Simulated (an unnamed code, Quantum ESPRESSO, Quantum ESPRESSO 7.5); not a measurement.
**STM maps of hBN, 3×3 cell, one N replaced by O**

What would a tunnelling microscope show on hBN, 3×3 cell, one N replaced by O at either bias?

Method: plane-wave DFT, PBE, GBRV ultrasoft pseudopotentials (geometry and cross-check by the unnamed code with PAW datasets; geometry under PBE), in Quantum ESPRESSO 7.5.

This is a report of a sequence of runs, with most program output left out.

## (1) The starting structure

The cell holds 18 atoms: 1 O, 8 N and 9 B. Cell: a = 7.536 Å, b = 7.536 Å, c = 15.000 Å, α = 90.0°, β = 90.0°, γ = 120.0°. It derives from BN. Vacuum lies along c.

Coordinates:

```
O N B
1.0
     7.53600    0.00000    0.00000
    -3.76800    6.52637    0.00000
     0.00000    0.00000   15.00000
O N B
1 8 9
Cartesian
  1.2560 0.7252 7.5000
  0.0000 2.9006 7.5000
  -1.2560 5.0761 7.5000
  3.7680 0.7252 7.5000
  2.5120 2.9006 7.5000
  1.2560 5.0761 7.5000
  6.2800 0.7252 7.5000
  5.0240 2.9006 7.5000
  3.7680 5.0761 7.5000
  0.0000 1.4503 7.5000
  -1.2560 3.6258 7.5000
  -2.5120 5.8012 7.5000
  2.5120 1.4503 7.5000
  1.2560 3.6258 7.5000
  0.0000 5.8012 7.5000
  5.0240 1.4503 7.5000
  3.7680 3.6258 7.5000
  2.5120 5.8012 7.5000
```

## (2) Geometry from the unnamed code

The geometry comes first, from a plane-wave PAW code, so that the later runs on this slab share one structure.

Input file input.yaml:

```yaml
crystal:
  lattice:
    - [7.536, 0.0, 0.0]
    - [-3.768, 6.5263674429, 0.0]
    - [0.0, 0.0, 15.0]
  atoms:
    - { symbol: O, position: [0.2222222222, 0.1111111111, 0.5], spin: 1.0 }
    - { symbol: "N", position: [0.2222222222, 0.4444444444, 0.5] }
    - { symbol: "N", position: [0.2222222222, 0.7777777778, 0.5] }
    - { symbol: "N", position: [0.5555555556, 0.1111111111, 0.5] }
    - { symbol: "N", position: [0.5555555556, 0.4444444444, 0.5] }
    - { symbol: "N", position: [0.5555555556, 0.7777777778, 0.5] }
    - { symbol: "N", position: [0.8888888889, 0.1111111111, 0.5] }
    - { symbol: "N", position: [0.8888888889, 0.4444444444, 0.5] }
    - { symbol: "N", position: [0.8888888889, 0.7777777778, 0.5] }
    - { symbol: B, position: [0.1111111111, 0.2222222222, 0.5] }
    - { symbol: B, position: [0.1111111111, 0.5555555556, 0.5] }
    - { symbol: B, position: [0.1111111111, 0.8888888889, 0.5] }
    - { symbol: B, position: [0.4444444444, 0.2222222222, 0.5] }
    - { symbol: B, position: [0.4444444444, 0.5555555556, 0.5] }
    - { symbol: B, position: [0.4444444444, 0.8888888889, 0.5] }
    - { symbol: B, position: [0.7777777778, 0.2222222222, 0.5] }
    - { symbol: B, position: [0.7777777778, 0.5555555556, 0.5] }
    - { symbol: B, position: [0.7777777778, 0.8888888889, 0.5] }
magnetization:
  spin_polarized: true
kpoints:
  mp_grid: { grid: [4, 4, 1] }
hamiltonian:
  xc: pbe
scf:
  occupations: { method: fermi_dirac, width: 0.05 }
  convergence: { dr2_threshold: 1.0e-08 }
relax:
  f_tol: 0.02
output:
  write_potential: true
  write_density: true
  volumetric_format: npy
```

Command:

```console
> dft run input.yaml --threads 4 --pin off --max-ram 8192MiB --backend cpu --events-out ev --progress --plain --runs-dir out
```

Elapsed: 45 s, on 4 threads of Arm Neoverse V1, shared host; peak memory 1.3 GiB; 2.8 min of CPU time.

The steps of the relaxation:

| step | energy less that of the first step (eV) | largest force component (eV/Å) |
| --- | --- | --- |
| 1 | 0.0000 | 2.1919 |
| 2 | -0.1153 | 1.2699 |
| 3 | -0.1753 | 0.1339 |
| 4 | -0.1769 | 0.0148 |

Forces are held to the 12 operations that the run works with; a distortion that breaks them can't arise in this run.

The atoms that moved most (Å):

| atom | dx | dy | dz | length |
| --- | --- | --- | --- | --- |
| B10 | -0.041 | 0.024 | 0.000 | 0.048 |
| B13 | 0.041 | 0.024 | 0.000 | 0.048 |
| B12 | 0.000 | -0.048 | 0.000 | 0.048 |
| B14 | 0.000 | 0.010 | 0.000 | 0.010 |
| B15 | 0.009 | -0.005 | 0.000 | 0.010 |
| B18 | -0.009 | -0.005 | 0.000 | 0.010 |
| N3 | 0.000 | 0.006 | 0.000 | 0.006 |
| N9 | 0.000 | 0.006 | 0.000 | 0.006 |

The relaxation lowers the energy by 10 meV an atom.

This step gave:

```
free energy             : -5061.2281 eV
energy at zero smearing : -5061.2032 eV
smearing term TS        : 0.04985 eV
Fermi energy            : 0.9027 eV
magnetization           : 0.9940 μB
absolute magnetization  : 1.263 μB
symmetry operations     : 12
```

## (3) SCF with pw.x

Both faces are alike, so no dipole correction is needed.

Level of this step: plane-wave DFT, PBE, GBRV ultrasoft pseudopotentials (Quantum ESPRESSO 7.5).

Input file scf.in:

```
&control
  prefix = 'scf'
  outdir = './out'
  pseudo_dir = './pseudo'
  calculation = 'scf'
  tprnfor = .true.
/
&system
  ibrav = 0
  nat = 18
  ntyp = 3
  ecutwfc = 40
  ecutrho = 200
  occupations = 'smearing'
  smearing = 'gaussian'
  degauss = 0.01
  nspin = 2
  starting_magnetization(1) = 0.17
/
&electrons
  conv_thr = 1e-07
  mixing_beta = 0.4
  electron_maxstep = 120
  mixing_mode = 'local-TF'
/
ATOMIC_SPECIES
  O   15.9990  o_pbe_v1.2.uspp.F.UPF
  N   14.0070  n_pbe_v1.2.uspp.F.UPF
  B   10.8100  b_pbe_v1.4.uspp.F.UPF
CELL_PARAMETERS angstrom
  7.53599999998872 0.00000000000000 0.00000000000000
  -3.76799999999436 6.52636744290976 0.00000000000000
  0.00000000000000 0.00000000000000 15.00000000000000
ATOMIC_POSITIONS crystal
  O   0.222222222222 0.111111111111 0.500000000000
  N   0.222596606152 0.443963513264 0.500000000000
  N   0.222596606152 0.778633092888 0.500000000000
  N   0.554700240445 0.110736727181 0.500000000000
  N   0.554700240445 0.443963513264 0.500000000000
  N   0.555555555556 0.777777777778 0.500000000000
  N   0.889369820069 0.110736727181 0.500000000000
  N   0.888888888889 0.444444444444 0.500000000000
  N   0.889369820069 0.778633092888 0.500000000000
  B   0.107461626521 0.225871706812 0.500000000000
  B   0.110876267893 0.555438133946 0.500000000000
  B   0.107461626521 0.881589919709 0.500000000000
  B   0.451743413624 0.225871706812 0.500000000000
  B   0.445202546538 0.557071759743 0.500000000000
  B   0.445202546538 0.888130786795 0.500000000000
  B   0.777895199387 0.222457065441 0.500000000000
  B   0.777895199387 0.555438133946 0.500000000000
  B   0.776261573590 0.888130786795 0.500000000000
K_POINTS automatic
  4 4 1 0 0 0
```

Command:

```console
> OMP_NUM_THREADS=1 mpirun -n 4 pw.x -nk 1 -in scf.in > scf.out
```

Read from the output:

```
free energy             : -3433.9853 eV
energy at zero smearing : -3433.9571 eV
Fermi energy            : 0.8798 eV
magnetization           : 0.99 μB
absolute magnetization  : 1.28 μB
```

## (4) Electrostatic potential

The electrostatic potential (plot_num = 11) is written and averaged over planes.

Input file pot.in:

```
&inputpp
  prefix = 'scf'
  outdir = './out'
  filplot = 'pot.dat'
  plot_num = 11
/
```

Command:

```console
> OMP_NUM_THREADS=1 mpirun -n 4 pp.x -in pot.in > pot.out
```

This step gave:

| Item | Value |
| --- | --- |
| work function of the upper face | 1.516 eV |
| slope of the potential above | 0.005125 eV/Å |
| upper vacuum line continued to the top atoms, over the Fermi level | 1.489 eV |
| work function of the lower face | 1.516 eV |
| slope of the potential below | -0.004485 eV/Å |
| lower vacuum line continued to the bottom atoms, over the Fermi level | 1.492 eV |

Electrostatic potential energy of an electron; zero at the Fermi level. The potential energy, planar mean by z:

| z (Å) | potential energy, planar mean (eV) |
| --- | --- |
| 0.0 | 1.52 |
| 0.5 | 1.52 |
| 1.0 | 1.52 |
| 1.5 | 1.52 |
| 2.0 | 1.52 |
| 2.5 | 1.51 |
| 3.0 | 1.51 |
| 3.5 | 1.51 |
| 4.0 | 1.50 |
| 4.5 | 1.48 |
| 5.0 | 1.45 |
| 5.5 | 1.37 |
| 6.0 | 0.996 |
| 6.5 | -0.893 |
| 7.0 | -10.9 |
| 7.5 | -30.2 |
| 8.0 | -10.9 |
| 8.5 | -0.893 |
| 9.0 | 0.996 |
| 9.5 | 1.37 |
| 10.0 | 1.45 |
| 10.5 | 1.48 |
| 11.0 | 1.50 |
| 11.5 | 1.51 |
| 12.0 | 1.51 |
| 12.5 | 1.51 |
| 13.0 | 1.52 |
| 13.5 | 1.52 |
| 14.0 | 1.52 |
| 14.5 | 1.52 |

A straight line through the vacuum has a slope of 5 meV/Å; the tail of the density may enter that fit.

## (5) Non-self-consistent run on a denser mesh

An energy window needs more k-points and empty bands than the ground state, and tightly converged tails in the vacuum.

nscf.in, as its differences from the input of step 3:

```diff
@@ -1,7 +1,6 @@
 &control
-  prefix = 'scf'
+  prefix = 'nscf'
   outdir = './out'
   pseudo_dir = './pseudo'
-  calculation = 'scf'
-  tprnfor = .true.
+  calculation = 'nscf'
 /
@@ -16,2 +15,3 @@
   degauss = 0.01
+  nbnd = 53
   nspin = 2
@@ -20,3 +20,3 @@
 &electrons
-  conv_thr = 1e-07
+  conv_thr = 1e-09
   mixing_beta = 0.4
@@ -24,2 +24,3 @@
   mixing_mode = 'local-TF'
+  diago_full_acc = .true.
 /
@@ -53,2 +54,2 @@
 K_POINTS automatic
-  4 4 1 0 0 0
+  7 7 1 0 0 0
```

Command:

```console
> cp -r out/scf.save out/nscf.save
> cp out/scf.xml out/nscf.xml
> OMP_NUM_THREADS=1 mpirun -n 4 pw.x -nk 1 -in nscf.in > nscf.out
```

This step gave:

```
Fermi energy : 0.8788 eV
```

## (6) Image for the window -1 to 0 eV

plot_num = 10 sums |ψ|² between emin and emax. In the Tersoff-Hamann picture the current is taken as proportional to this sum, best at low bias; filled states show at negative sample bias.

Input file ildos0.in:

```
&inputpp
  prefix = 'nscf'
  outdir = './out'
  filplot = 'ildos0.dat'
  plot_num = 10
  emin = -0.1212
  emax = 0.8788
/
```

Command:

```console
> OMP_NUM_THREADS=1 mpirun -n 4 pp.x -in ildos0.in > ildos0.out
```

Read from the output:

| Item | Value |
| --- | --- |
| corrugation, -1 to 0 eV, current set at 3.5 Å | 1.228 Å |
| decay constant κ of the states from -1 to 0 eV (the density falls as exp(−2κz)) | 0.6450 Å⁻¹ |

Window -1 to 0 eV. Table of planar mean of the window's density by height over the top atom:

| height over the top atom (Å) | planar mean of the window's density (e/Å³) |
| --- | --- |
| 1.50 | 0.00202 |
| 1.70 | 0.00121 |
| 1.90 | 7.3e-4 |
| 2.10 | 4.5e-4 |
| 2.30 | 2.9e-4 |
| 2.50 | 1.9e-4 |
| 2.70 | 1.3e-4 |
| 2.90 | 9.3e-5 |
| 3.10 | 7.0e-5 |
| 3.30 | 5.4e-5 |
| 3.50 | 4.3e-5 |
| 3.70 | 3.5e-5 |
| 3.90 | 2.9e-5 |
| 4.10 | 2.5e-5 |
| 4.30 | 2.1e-5 |
| 4.50 | 1.7e-5 |
| 4.70 | 1.5e-5 |
| 4.90 | 1.3e-5 |

Density over a1 and a2. Window -1 to 0 eV about the Fermi level; constant height, 2.5 Å over the top atom.

Values in units of 1e-4 e/Å³, 12 rows by 16 columns, each cell a mean:
```
2.1 3.7 4.4 3.5 1.9 1.1 1.5 2.4 2.6 2.1 1.8 2.2 2.7 2.3 1.3 1.0
3.2 4.6 4.1 2.3 1.0 1.4 2.6 3.0 2.1 1.3 1.6 2.6 3.0 2.1 1.0 1.3
3.0 3.2 2.1 0.9 0.9 1.8 2.3 1.8 0.8 0.7 1.5 2.3 2.1 1.1 0.8 1.7
1.9 1.6 1.2 1.1 1.4 1.8 1.8 1.6 1.4 1.5 1.7 1.8 1.4 1.0 1.1 1.6
1.2 1.4 1.5 1.6 1.6 1.8 2.4 2.9 2.7 2.1 1.7 1.6 1.6 1.5 1.3 1.2
1.2 1.5 1.5 1.2 1.2 1.8 2.6 2.7 2.0 1.3 1.2 1.5 1.6 1.3 0.9 0.8
1.2 1.3 1.1 0.8 0.8 1.1 1.4 1.2 0.8 0.8 1.1 1.3 1.1 0.8 0.6 0.8
1.5 2.0 2.1 1.8 1.4 1.1 1.3 1.6 2.0 2.0 1.7 1.3 1.0 0.9 0.9 1.1
2.6 3.8 4.2 3.4 2.4 2.3 3.2 4.1 3.9 2.8 1.7 1.3 1.4 1.4 1.3 1.6
3.3 4.6 4.4 3.3 2.7 3.4 4.5 4.5 3.1 1.7 1.2 1.4 1.7 1.4 1.1 1.7
2.6 3.3 3.0 2.6 2.7 3.1 3.0 2.1 1.1 0.8 1.2 1.5 1.4 0.9 0.7 1.4
1.7 2.5 3.1 3.1 2.6 1.8 1.2 1.0 1.3 1.5 1.7 1.7 1.6 1.3 0.9 1.0
```
Columns: a1 from 0 to 0.972; rows upwards: a2 from 0 to 0.972.

Density over a1 and a2. Window -1 to 0 eV about the Fermi level; constant height, 3.5 Å over the top atom.

Values in units of 1e-5 e/Å³, 12 rows by 16 columns, each cell a mean:
```
5.6 7.0 7.6 6.9 5.4 4.1 3.6 3.6 3.7 3.6 3.5 3.6 3.7 3.6 3.5 4.2
5.9 6.8 6.5 5.2 3.9 3.4 3.7 3.8 3.5 3.2 3.3 3.7 3.8 3.5 3.5 4.3
5.4 5.5 4.7 3.7 3.3 3.5 3.6 3.4 3.0 2.9 3.3 3.6 3.5 3.3 3.5 4.4
4.5 4.2 3.7 3.3 3.4 3.6 3.5 3.4 3.2 3.3 3.5 3.6 3.4 3.3 3.7 4.2
3.7 3.6 3.5 3.4 3.5 3.6 3.7 3.7 3.7 3.6 3.5 3.5 3.5 3.5 3.6 3.7
3.4 3.5 3.5 3.3 3.3 3.4 3.7 3.7 3.5 3.3 3.3 3.4 3.5 3.4 3.3 3.3
3.5 3.7 3.7 3.5 3.4 3.5 3.5 3.5 3.5 3.6 3.6 3.6 3.4 3.2 3.1 3.2
4.1 4.5 4.8 4.8 4.6 4.5 4.5 4.7 4.8 4.7 4.3 3.8 3.4 3.3 3.3 3.6
5.1 6.1 6.6 6.6 6.3 6.3 6.5 6.6 6.2 5.2 4.3 3.7 3.5 3.5 3.6 4.1
5.8 7.0 7.6 7.6 7.4 7.6 7.6 6.9 5.6 4.3 3.7 3.5 3.5 3.5 3.7 4.4
5.7 7.0 7.6 7.7 7.6 7.3 6.4 5.2 4.0 3.4 3.3 3.5 3.4 3.3 3.5 4.4
5.4 6.8 7.5 7.6 6.9 5.7 4.5 3.6 3.3 3.4 3.5 3.5 3.5 3.3 3.5 4.2
```
Columns: a1 from 0 to 0.972; rows upwards: a2 from 0 to 0.972.

Tip height over the top atom over a1 and a2. Window -1 to 0 eV about the Fermi level; constant current, set by the mean density at 3.5 Å.

Values in Å, 12 rows by 16 columns, each cell a mean:
```
3.73 3.90 3.95 3.89 3.68 3.43 3.29 3.33 3.37 3.35 3.33 3.36 3.37 3.32 3.27 3.46
3.76 3.84 3.82 3.67 3.34 3.24 3.35 3.40 3.31 3.18 3.25 3.37 3.39 3.30 3.23 3.49
3.69 3.70 3.57 3.30 3.14 3.30 3.36 3.28 3.04 2.98 3.24 3.36 3.32 3.17 3.21 3.52
3.52 3.46 3.31 3.20 3.26 3.33 3.33 3.26 3.20 3.25 3.33 3.33 3.26 3.20 3.30 3.47
3.33 3.31 3.29 3.28 3.30 3.34 3.37 3.39 3.38 3.35 3.32 3.30 3.29 3.28 3.31 3.33
3.24 3.29 3.28 3.21 3.20 3.28 3.35 3.36 3.29 3.21 3.21 3.27 3.29 3.25 3.16 3.16
3.27 3.33 3.31 3.23 3.18 3.24 3.28 3.25 3.19 3.23 3.30 3.32 3.24 3.11 3.02 3.12
3.44 3.54 3.59 3.60 3.55 3.54 3.54 3.57 3.59 3.57 3.49 3.37 3.23 3.15 3.17 3.29
3.63 3.75 3.83 3.85 3.82 3.82 3.84 3.84 3.76 3.66 3.49 3.35 3.28 3.27 3.32 3.45
3.73 3.88 3.95 3.97 3.96 3.96 3.95 3.86 3.70 3.49 3.31 3.28 3.30 3.27 3.31 3.52
3.75 3.89 3.97 3.99 3.98 3.93 3.83 3.65 3.36 3.17 3.21 3.28 3.26 3.16 3.21 3.50
3.72 3.88 3.96 3.97 3.90 3.75 3.53 3.29 3.20 3.26 3.31 3.33 3.28 3.21 3.22 3.46
```
Columns: a1 from 0 to 0.972; rows upwards: a2 from 0 to 0.972.

Density of the states in the window in the ca plane at fractional y = 0.111, with atoms of O and N within 0.2 Å of it.

Values in units of 1e-2 Å⁻³, 11 rows by 16 columns, each cell a mean:
```
0.0 0.0 0.0 0.0 0.0 0.0 0.1 0.3 0.3 0.1 0.0 0.0 0.0 0.0 0.0 0.0
0.0 0.0 0.0 0.0 0.0 0.0 0.1 0.4 0.4 0.1 0.0 0.0 0.0 0.0 0.0 0.0
0.0 0.0 0.0 0.0 0.0 0.0 0.2 0.5 0.4 0.3 0.0 0.0 0.0 0.0 0.0 0.0
0.0 0.0 0.0 0.0 0.0 0.0 0.2 0.5 0.4 0.3 0.0 0.0 0.0 0.0 0.0 0.0
0.0 0.0 0.0 0.0 0.0 0.0 0.0 0.4 0.5 0.1 0.0 0.0 0.0 0.0 0.0 0.0
0.0 0.0 0.0 0.0 0.0 0.0 0.1 0.4 0.3 0.2 0.0 0.0 0.0 0.0 0.0 0.0
0.0 0.0 0.0 0.0 0.0 0.0 0.3 0.8 0.6 0.5 0.1 0.0 0.0 0.0 0.0 0.0
0.0 0.0 0.0 0.0 0.0 0.0 0.1 0.7 0.8 0.2 0.0 0.0 0.0 0.0 0.0 0.0
0.0 0.0 0.0 0.0 0.0 0.0 0.0 3.2 4.2 0.1 0.0 0.0 0.0 0.0 0.0 0.0
0.0 0.0 0.0 0.0 0.0 0.0 0.2 0.6 0.5 0.3 0.1 0.0 0.0 0.0 0.0 0.0
0.0 0.0 0.0 0.0 0.0 0.0 0.3 0.7 0.6 0.4 0.1 0.0 0.0 0.0 0.0 0.0
```
Columns run along c (15.0 Å), rows up along a (7.5 Å). Atoms in or near the plane, at fractional coordinates: O at (0.50, 0.22), N at (0.50, 0.55), N at (0.50, 0.89).

Shared out to the nearest atoms, the density of the states in the window (by size) has 78 % on B; its largest share on one atom is 11 % (B14), and it takes 10 of the 18 atoms to pass 80 %.

## (7) States from 0 to 1 eV

Input file ildos1.in:

```
&inputpp
  prefix = 'nscf'
  outdir = './out'
  filplot = 'ildos1.dat'
  plot_num = 10
  emin = 0.8788
  emax = 1.8788
/
```

Command:

```console
> OMP_NUM_THREADS=1 mpirun -n 4 pp.x -in ildos1.in > ildos1.out
```

Numbers from this step:

| Quantity | Value |
| --- | --- |
| corrugation, 0 to 1 eV, current set at 3.5 Å | 1.130 Å |
| decay constant κ of the states from 0 to 1 eV (the density falls as exp(−2κz)) | 0.3786 Å⁻¹ |

Window 0 to 1 eV. Planar mean of the window's density against height over the top atom:

| height over the top atom (Å) | planar mean of the window's density (e/Å³) |
| --- | --- |
| 1.50 | 0.0154 |
| 1.70 | 0.0122 |
| 1.90 | 0.0101 |
| 2.10 | 0.00853 |
| 2.30 | 0.00734 |
| 2.50 | 0.00635 |
| 2.70 | 0.00548 |
| 2.90 | 0.00473 |
| 3.10 | 0.00407 |
| 3.30 | 0.00349 |
| 3.50 | 0.00300 |
| 3.70 | 0.00257 |
| 3.90 | 0.00221 |
| 4.10 | 0.00189 |
| 4.30 | 0.00162 |
| 4.50 | 0.00138 |
| 4.70 | 0.00118 |
| 4.90 | 0.00101 |

Density over a1 and a2. Window 0 to 1 eV about the Fermi level; constant height, 2.5 Å over the top atom.

Ten even steps from '0' (0.36 × 1e-2 e/Å³) to '9' (1.10 × 1e-2 e/Å³), each cell a mean:
```
678999998876544332211110011112233445
678999987654433222111000011122233445
678888765443322221100000011122233345
566766543322221111000000011122222344
455544332221111100000000011111222334
333333222111110000000000011111122233
222222221111110000000000111111222222
222222222111111111111111111222222222
122222222111111111111111112222222211
122222222111112222211111222222221111
122222221112222222221112222222211111
122222222222333333222222222221111111
122222233333444443333222222111111111
222333444555555554443332222111111111
233455666666666666654432222111111122
345667888888888887765432222222222222
456789999999999988764332222222222223
567899999999999987654322222222222234
678999999999999876543222222222222334
678999999999988764332211111111122345
678899999998876543322111111111223345
678899999987665433221111111111223445
```
Columns: a1 from 0 to 0.972; rows upwards: a2 from 0 to 0.972.

Density over a1 and a2. Window 0 to 1 eV about the Fermi level; constant height, 3.5 Å over the top atom.

Ten even steps from '0' (2.07 × 1e-3 e/Å³) to '9' (4.73 × 1e-3 e/Å³), each cell a mean:
```
677888888776544332111000001112233455
667777777655433221100000000112233455
666776665543322111000000000112233445
555555544332211100000000000112223344
444444433222111000000000000111223344
333333322211100000000000001111222333
332222221111000000000000001111222222
222222111111000000000000011111122222
111111111111111111111111111111111111
111111111111111111111111111111111111
111111112222222222222222111111111111
111222222233333333332222221111111111
122223333444444444433332222111111111
222334445555555555444333222111111111
233445566666666665554433222111111122
344556677777777776554433221111111222
455677888888888776654332221111122233
556788899999988776544322211111122334
567889999999988765543322111111222344
677899999999887655432221111111223345
678899999998876544322111111111223455
678899999887665443221111001112233455
```
Columns: a1 from 0 to 0.972; rows upwards: a2 from 0 to 0.972.

Tip height over the top atom over a1 and a2. Window 0 to 1 eV about the Fermi level; constant current, set by the mean density at 3.5 Å.

Values in Å, 12 rows by 16 columns, each cell a mean:
```
3.82 3.90 3.92 3.89 3.81 3.69 3.54 3.37 3.22 3.10 3.06 3.11 3.24 3.39 3.55 3.70
3.75 3.79 3.78 3.72 3.60 3.46 3.32 3.18 3.05 2.97 3.00 3.10 3.24 3.38 3.53 3.66
3.62 3.63 3.58 3.50 3.37 3.25 3.14 3.02 2.93 2.92 2.99 3.11 3.22 3.35 3.47 3.57
3.46 3.44 3.38 3.31 3.22 3.13 3.06 3.00 2.98 3.00 3.06 3.14 3.23 3.31 3.39 3.44
3.31 3.30 3.28 3.24 3.19 3.16 3.14 3.14 3.14 3.14 3.17 3.21 3.26 3.29 3.30 3.31
3.25 3.27 3.28 3.28 3.29 3.31 3.33 3.33 3.31 3.29 3.28 3.28 3.27 3.25 3.23 3.22
3.27 3.33 3.39 3.45 3.50 3.53 3.54 3.53 3.49 3.44 3.38 3.32 3.26 3.21 3.19 3.22
3.39 3.49 3.59 3.67 3.73 3.75 3.74 3.71 3.64 3.55 3.44 3.34 3.26 3.22 3.23 3.29
3.55 3.68 3.79 3.86 3.90 3.90 3.87 3.81 3.71 3.58 3.44 3.33 3.27 3.27 3.31 3.41
3.70 3.83 3.92 3.98 3.99 3.97 3.91 3.82 3.68 3.52 3.38 3.29 3.27 3.30 3.39 3.54
3.80 3.91 3.99 4.02 4.01 3.96 3.87 3.74 3.57 3.40 3.28 3.23 3.24 3.32 3.47 3.64
3.84 3.94 3.99 3.99 3.95 3.86 3.73 3.57 3.39 3.25 3.16 3.16 3.22 3.36 3.53 3.70
```
Columns: a1 from 0 to 0.972; rows upwards: a2 from 0 to 0.972.

(Continued in part 2 of 2.)

[Logs are printed without paths, hosts, clocks, repeated set-up lines and the standing remarks that a program may print on its own settings, such as how far it seeks lower states.]

[Hosts, paths, dates, database ids (printed as entryN), source tags and the programs' standing remarks are cut or masked in the printed files.]

[Maps of the electrostatic potential energy from the unnamed code leave out the sawtooth potential of an applied field or a dipole correction, so their vacuum need not be flat; planar profiles and work functions include it.]
